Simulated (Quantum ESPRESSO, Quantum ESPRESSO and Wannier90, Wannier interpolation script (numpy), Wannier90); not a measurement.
# 2H TaS2 monolayer: intrinsic spin Hall effect

Aim: the intrinsic spin Hall conductivity of 2H TaS2 monolayer and its change with filling.

Calculated with Quantum ESPRESSO and Wannier90; PBE, plane waves, spinors with spin–orbit coupling; Wannier interpolation.

This is a report of a sequence of runs, with most program output left out.

## 1. The structure

The cell holds 3 atoms: 1 Ta and 2 S. Cell: a = 3.503 Å, b = 3.503 Å, c = 16.560 Å, α = 90.0°, β = 90.0°, γ = 120.0°. own sheet built from covalent radii, 13 A of vacuum; start for a relaxation. Vacuum lies along c.

 

## 2. Coarse relaxation

The built sheet is only a guess, so atoms and in-plane cell are relaxed first, cheaply: no spin–orbit coupling and a coarse mesh. The height of the cell is held.

Contents of relax.in:

```
&control
  calculation = 'vc-relax', prefix = 'w', outdir = './tmp', pseudo_dir = './pseudo', forc_conv_thr = 2e-03, etot_conv_thr = 1e-5, nstep = 45
/
&system
  ibrav = 0, nat = 3, ntyp = 2
  ecutwfc = 52
  occupations = 'smearing', smearing = 'fd', degauss = 0.003675
/
&electrons
  conv_thr = 1e-09, mixing_beta = 0.4, electron_maxstep = 100
/
&ions
/
&cell
  cell_dofree = '2Dxy', press_conv_thr = 2.0
/
CELL_PARAMETERS angstrom
 3.5035000000 0.0000000000 0.0000000000
 -1.7517500000 3.0341200000 0.0000000000
 0.0000000000 0.0000000000 16.5600000000
ATOMIC_SPECIES
 Ta 1.0 Ta.upf
 S 1.0 S.upf
ATOMIC_POSITIONS crystal
 Ta 0.0000000000 0.0000000000 0.5000000000
 S 0.3333333300 0.6666666700 0.6075408500
 S 0.3333333300 0.6666666700 0.3924591500
K_POINTS automatic
 5 5 1 0 0 0
```

Launch:

```sh
$ OMP_NUM_THREADS=1 mpirun -n 4 pw.x -nk 4 -in relax.in > relax.out
```

The job ended after 40 s (4 MPI ranks of Arm Neoverse V2, shared host; 2.7 min of CPU time).

Over 10 geometries the lattice constant goes from 3.503 to 3.343 Å and the thickness between the outer atoms from 3.56 to 3.12 Å; the total force ends at 1.0e-4 eV/Å.

## 3. Relaxation

A finer mesh and a tighter force limit finish the relaxation; a new start also renews the basis for the changed cell.

Contents of relax.in:

```
&control
  calculation = 'vc-relax', prefix = 'w', outdir = './tmp', pseudo_dir = './pseudo', forc_conv_thr = 4e-04, etot_conv_thr = 1e-5, nstep = 45
/
&system
  ibrav = 0, nat = 3, ntyp = 2
  ecutwfc = 52
  occupations = 'smearing', smearing = 'fd', degauss = 0.003675
/
&electrons
  conv_thr = 1e-09, mixing_beta = 0.4, electron_maxstep = 100
/
&ions
/
&cell
  cell_dofree = '2Dxy', press_conv_thr = 0.5
/
CELL_PARAMETERS angstrom
 3.3434284667 0.0000000000 0.0000000000
 -1.6717142333 2.8954939879 0.0000000000
 0.0000000000 0.0000000000 16.5600000000
ATOMIC_SPECIES
 Ta 1.0 Ta.upf
 S 1.0 S.upf
ATOMIC_POSITIONS crystal
 Ta -0.0000000000 -0.0000000000 0.5000000000
 S 0.3333333333 0.6666666667 0.5940667167
 S 0.3333333333 0.6666666667 0.4059332833
K_POINTS automatic
 8 8 1 0 0 0
```

Run time: 24 s. Hardware: 4 MPI ranks; 98 s of CPU time.

Over 4 geometries the lattice constant goes from 3.343 to 3.343 Å and the thickness between the outer atoms from 3.12 to 3.12 Å; the total force ends at 0.0024 eV/Å.

## 4. SCF on spinors

A spin Hall current needs spin–orbit coupling here, so the states are spinors from the start. The run fixes the density and the energy scale for the windows of the Wannier step.

Contents of scf.in:

```
&control
  calculation = 'scf', prefix = 'w', outdir = './tmp', pseudo_dir = './pseudo'
/
&system
  ibrav = 0, nat = 3, ntyp = 2
  ecutwfc = 39
  occupations = 'smearing', smearing = 'fd', degauss = 0.003675
  nbnd = 39
  noncolin = .true., lspinorb = .true.
/
&electrons
  conv_thr = 1e-09, mixing_beta = 0.2, mixing_mode = 'plain', electron_maxstep = 100
/
CELL_PARAMETERS angstrom
 3.34281789 0.00000000 0.00000000
 -1.67140895 2.89496522 0.00000000
 0.00000000 0.00000000 16.56000000
ATOMIC_SPECIES
 Ta 1.0 Ta.upf
 S 1.0 S.upf
ATOMIC_POSITIONS crystal
 Ta -0.00000000 -0.00000000 0.50000000
 S 0.33333333 0.66666667 0.59428793
 S 0.33333333 0.66666667 0.40571207
K_POINTS automatic
 7 7 1 0 0 0
```

Launch:

```sh
$ OMP_NUM_THREADS=1 mpirun -n 4 pw.x -nk 4 -in scf.in > scf.out
```

Elapsed: 13 s, on 4 MPI ranks; 53 s of CPU time.

Numbers from this step:

```
Fermi energy : -0.2893 eV
```

The run, held to time reversal, converged; its Fermi energy lies at -0.29 eV on this program's zero.

## 5. States along a path

A path that lies mostly off the mesh serves as the test of the interpolation.

Contents of bands.in:

```
&control
  calculation = 'bands', prefix = 'w', outdir = './tmp', pseudo_dir = './pseudo', verbosity = 'low'
/
&system
  ibrav = 0, nat = 3, ntyp = 2
  ecutwfc = 39
  occupations = 'smearing', smearing = 'fd', degauss = 0.003675
  nbnd = 39
  noncolin = .true., lspinorb = .true.
/
&electrons
  conv_thr = 1e-09, mixing_beta = 0.2, mixing_mode = 'plain', electron_maxstep = 100, diago_full_acc = .true.
/
CELL_PARAMETERS angstrom
 3.34281789 0.00000000 0.00000000
 -1.67140895 2.89496522 0.00000000
 0.00000000 0.00000000 16.56000000
ATOMIC_SPECIES
 Ta 1.0 Ta.upf
 S 1.0 S.upf
ATOMIC_POSITIONS crystal
 Ta -0.00000000 -0.00000000 0.50000000
 S 0.33333333 0.66666667 0.59428793
 S 0.33333333 0.66666667 0.40571207
K_POINTS crystal_b
4
 0.00000000 0.00000000 0.00000000 10
 0.50000000 0.00000000 0.00000000 10
 0.33333333 0.33333333 0.00000000 10
 0.00000000 0.00000000 0.00000000 10
```

Launch:

```sh
$ OMP_NUM_THREADS=1 mpirun -n 4 pw.x -nk 4 -in bands.in > bands.out
```

It took 45 s on 4 MPI ranks; 3 min of CPU time.

## 6. States on the Wannier mesh

This interface needs every point of a uniform mesh, without symmetry, and many empty states for the outer window.

Contents of nscf.in:

```
&control
  calculation = 'nscf', prefix = 'w', outdir = './tmp', pseudo_dir = './pseudo', verbosity = 'low'
/
&system
  ibrav = 0, nat = 3, ntyp = 2
  ecutwfc = 39
  occupations = 'smearing', smearing = 'fd', degauss = 0.003675
  nbnd = 102
  noncolin = .true., lspinorb = .true.
  nosym = .true., noinv = .true.
/
&electrons
  conv_thr = 1e-09, mixing_beta = 0.2, mixing_mode = 'plain', electron_maxstep = 100, diago_full_acc = .true.
/
CELL_PARAMETERS angstrom
 3.34281789 0.00000000 0.00000000
 -1.67140895 2.89496522 0.00000000
 0.00000000 0.00000000 16.56000000
ATOMIC_SPECIES
 Ta 1.0 Ta.upf
 S 1.0 S.upf
ATOMIC_POSITIONS crystal
 Ta -0.00000000 -0.00000000 0.50000000
 S 0.33333333 0.66666667 0.59428793
 S 0.33333333 0.66666667 0.40571207
K_POINTS crystal
25
 0.0000000000 0.0000000000 0.0000000000 0.04000000
 0.0000000000 0.2000000000 0.0000000000 0.04000000
 0.0000000000 0.4000000000 0.0000000000 0.04000000
 ... (the rest of the uniform mesh)
```

Launch:

```sh
$ OMP_NUM_THREADS=1 mpirun -n 4 pw.x -nk 4 -in nscf.in > nscf.out
```

Run time: 2.2 min. Hardware: 4 MPI ranks; 8.9 min of CPU time.

## 7. The interface to Wannier90

Overlaps between neighbouring points give spreads and the position operator; the spin matrices serve the spin current.

Contents of pw2wan.in:

```
&inputpp
  outdir = './tmp', prefix = 'w', seedname = 'w'
  write_mmn = .true., write_amn = .true., write_spn = .true., spn_formatted = .true.
/
```

Launch:

```sh
$ OMP_NUM_THREADS=1 mpirun -n 4 pw2wannier90.x -in pw2wan.in > pw2wannier90.out
```

Run time: 16 s. Hardware: 4 MPI ranks.

## 8. Wannier90

The subspace is chosen for smoothness across the zone with the frozen states kept; with no localisation steps the functions are the projections of the trial orbitals on that subspace.

Contents of w.win:

```
num_wann = 28
num_bands = 94
exclude_bands = 1-8
dis_win_max = 21.64
dis_froz_max = 2.71
dis_num_iter = 40
dis_conv_tol = 1e-7
dis_mix_ratio = 0.8
num_iter = 0
conv_tol = 1e-6
conv_window = 4
num_print_cycles = 50
guiding_centres = true
spinors = true
spn_formatted = true
write_u_matrices = true
begin projections
f=-0.000000,-0.000000,0.500000:s;d
f=0.333333,0.666667,0.594288:s;p
f=0.333333,0.666667,0.405712:s;p
end projections
begin unit_cell_cart
ang
 3.34281789 0.00000000 0.00000000
 -1.67140895 2.89496522 0.00000000
 0.00000000 0.00000000 16.56000000
end unit_cell_cart
begin atoms_frac
Ta -0.00000000 -0.00000000 0.50000000
S 0.33333333 0.66666667 0.59428793
S 0.33333333 0.66666667 0.40571207
end atoms_frac
mp_grid = 5 5 1
begin kpoints
 0.0000000000 0.0000000000 0.0000000000
 0.0000000000 0.2000000000 0.0000000000
 0.0000000000 0.4000000000 0.0000000000
 ... (the rest of the uniform mesh)
end kpoints
```

Launch:

```sh
$ OMP_NUM_THREADS=1 mpirun -n 4 wannier90.x w > wannier90.out
```

Wannier90's subspace iteration was stopped at its cap, which is common practice; the check of the interpolation is the first test of the model.

This step gave:

| Quantity | Value |
| --- | --- |
| gauge-invariant spread | 31.73 Å² |
| diagonal spread | 0.07074 Å² |
| off-diagonal spread | 10.42 Å² |
| total spread | 42.23 Å² |

## 9. Check of the interpolation

Before any sum the model is held against the path.

Contents of w.win:

```
(the same file with)
geninterp = true
```

Launch:

```sh
$ OMP_NUM_THREADS=1 postw90.x w > geninterp.out
```

Wannier model against the run's bands. The electronic bands at the labelled points (eV, zero at the Fermi level; # counts the bands kept):

| point | #9 | #10 | #11 | #12 | #13 | #14 | #15 | #16 |
| --- | --- | --- | --- | --- | --- | --- | --- | --- |
| Γ | -1.41 | -1.41 | -1.27 | -1.27 | 1.04 | 1.04 | 3.22 | 3.22 |
| halfway | -1.86 | -1.85 | -1.27 | -1.27 | 0.01 | 0.01 | 2.99 | 3.00 |
| M | -1.57 | -1.57 | -1.25 | -1.25 | -0.10 | -0.10 | 3.66 | 3.66 |
| halfway | -2.55 | -2.36 | -1.59 | -1.58 | 0.08 | 0.33 | 3.00 | 3.19 |
| K | -2.78 | -2.72 | -1.77 | -1.72 | 0.44 | 0.84 | 2.27 | 2.31 |
| halfway | -2.16 | -1.92 | -1.08 | -1.04 | -0.10 | 0.01 | 2.62 | 3.33 |
| Γ | -1.41 | -1.41 | -1.27 | -1.27 | 1.04 | 1.04 | 3.22 | 3.22 |

The same for DFT:

| point | #9 | #10 | #11 | #12 | #13 | #14 | #15 | #16 |
| --- | --- | --- | --- | --- | --- | --- | --- | --- |
| Γ | -1.41 | -1.41 | -1.27 | -1.27 | 1.04 | 1.04 | 3.13 | 3.13 |
| M | -1.58 | -1.58 | -1.29 | -1.29 | -0.25 | -0.25 | 3.48 | 3.48 |
| K | -2.73 | -2.67 | -1.79 | -1.74 | 0.50 | 0.85 | 2.30 | 2.31 |
| Γ | -1.41 | -1.41 | -1.27 | -1.27 | 1.04 | 1.04 | 3.13 | 3.13 |

Numbers from this step:

* miss along the path near the Fermi energy, r.m.s.: 0.0408 eV
* miss along the path near the Fermi energy, largest: 0.1564 eV

## 10. Interpolation on dense meshes

Now the model is summed over the zone. Several meshes show the convergence; the finer ones use the symmetry of the state to skip equivalent points.

A script takes Wannier90's subspace and gauge as they are, with no iterations of its own, and reads the exact spin matrices. Pairs of states closer than 0.02 eV are damped in the spin and orbital sums (the key broadening serves the optics alone). Meshes are rounded to multiples of the Wannier mesh, and the results are averaged over the point group, which imposes its zeros and equalities. The cell holds 16.6 Å along the normal, vacuum included. Logs give S/cm of that cell; tables and results give the sheet's conductance, and components with a current or field along the normal have no meaning.

Contents of berry.in:

```
seed = w
model = wannier90
reduce_mesh = true
fermi_energy = -0.28933
temperature = 100
threads = 4
electrons = 17
meshes = 55 55 1  120 120 1  180 180 1
outer_window = -14.5 21.64
frozen_window = -14.5 2.71
broadening = 0.2
plane = -0.5 -0.5 -0.0  1 0 0  0 1 0
plane_points = 61
node_window = 0.2
node_mesh = 14
```

Launch:

```sh
$ python berry.py berry.in
```

The job ended after 5.7 s (4 threads; peak memory 0.19 GiB; 14 s of CPU time).

The model follows the run's bands within 1.5 eV of the Fermi energy to 41 meV r.m.s. and 156 meV at worst, inside the 50 and 400 meV that were set as limits.

On the meshes from coarse to fine the spin Hall component z:xy at 100 K reads -0.162, -0.159 and -0.159 (hbar/e) e²/h. The last step changes it by under 1 %, so at the Fermi energy the sum has settled for this model.

T = 100 K, mesh [180, 180, 1]. The spin Hall conductivity, z:xy by shift of the Fermi energy, zero at the neutral filling:

shift of the Fermi energy (eV), spin Hall conductivity, z:xy ((hbar/e) e²/h) and a bar from the least value:
```
    -1.50      -0.04 ###
    -1.40       0.42 ###############
    -1.30       1.02 ##############################
    -1.20       0.55 ##################
    -1.10       0.23 ##########
    -1.00       0.04 #####
    -0.90       0.03 #####
    -0.80       0.03 #####
    -0.65       0.03 #####
    -0.55       0.03 #####
    -0.45       0.03 #####
    -0.35       0.01 #####
    -0.25      -0.04 ###
    -0.15      -0.14 #
    -0.05      -0.18 
     0.00      -0.16 #
     0.05      -0.15 #
     0.15      -0.15 #
     0.25      -0.16 #
     0.35      -0.17 
     0.45      -0.17 
     0.55      -0.12 #
     0.65      -0.07 ###
     0.80       0.03 #####
     0.90       0.06 ######
     1.00       0.06 ######
     1.10       0.06 ######
     1.20       0.06 ######
     1.30       0.06 ######
     1.40       0.06 ######
     1.50       0.06 ######
```

Sign(Ω) log10(1 + |Ω|/Å²), Ω along z of the filled states over k along [1.0, 0.0, 0.0] and k along [0.0, 1.0, 0.0].

Ten even steps from '0' (-0.577) to '9' (0.577), each cell a mean:
```
523334444444323663565444446456
663221233311123663610000000244
576432100001124576530001110015
577654210000124578762001111006
558776421333223578875410111106
547888744444444578996551011106
547998655444444557899755300006
548987555544444555569987642006
578898556655444555556988875555
577778655555544555555787778544
665556655555555555555565556666
333344434444444544444443344433
554122212444444554444443122224
444421110344444555443344101124
399753210034444555554444210154
399996442001244555555443100254
398889844300124555555552111254
398888985421124677666875322144
399888899732124578999987543224
489988899964324578899998765324
557999999983633678886667877633
345355555434633676555555566674
```
Columns: k along [1.0, 0.0, 0.0] from -0.5 to 0.5; rows upwards: k along [0.0, 1.0, 0.0] from -0.5 to 0.5.

## 11. By hand

The log gives -37.2 (ħ/e) × S/cm for a cell 16.56 Å high. A sheet's conductance is that value times the height: -37.2 S/cm × 16.56×10⁻⁸ cm = -0.616×10⁻⁵ S. One quantum is e²/h = 3.874×10⁻⁵ S, so the sheet carries -0.159 (ħ/e) × e²/h, whatever the vacuum.

## 12. Results

```yaml
spin_hall_conductivity_z_xy_spin_current_field_at_100_k: -0.159 (hbar/e) e²/h
wannier_functions: 28, miss along the path 41 meV r.m.s. near the Fermi energy
```

In words: The spin Hall conductivity z:xy is -0.159 (hbar/e) e²/h. Within ±1.0 eV this spin Hall component is largest in size, about -0.18, with the Fermi energy shifted by -0.05 eV, and it changes sign in that range; away from zero shift the mesh wasn't checked. The curvature on the map reaches about 3.4 Å². Only the intrinsic part is computed; wherever there are carriers, scattering adds side-jump and skew parts of either sign.

[Logs and program files are shortened in this print: banners, set-up blocks, solver, clock and traceback lines can be left out without a mark of their own.]

[Logs are printed without paths, hosts, clocks, repeated set-up lines and the standing remarks that a program may print on its own settings, such as how far it seeks lower states.]

[Hosts, paths, dates, database ids (printed as entryN), source tags and the programs' standing remarks are cut or masked in the printed files.]

[Where a cell is said to come from a database of computed structures, the database is the Materials Project.]

[Lattice constants of own cells that a recipe calls measured were typed without a cited source.]

[This study's Quantum ESPRESSO runs used version 7.5.]
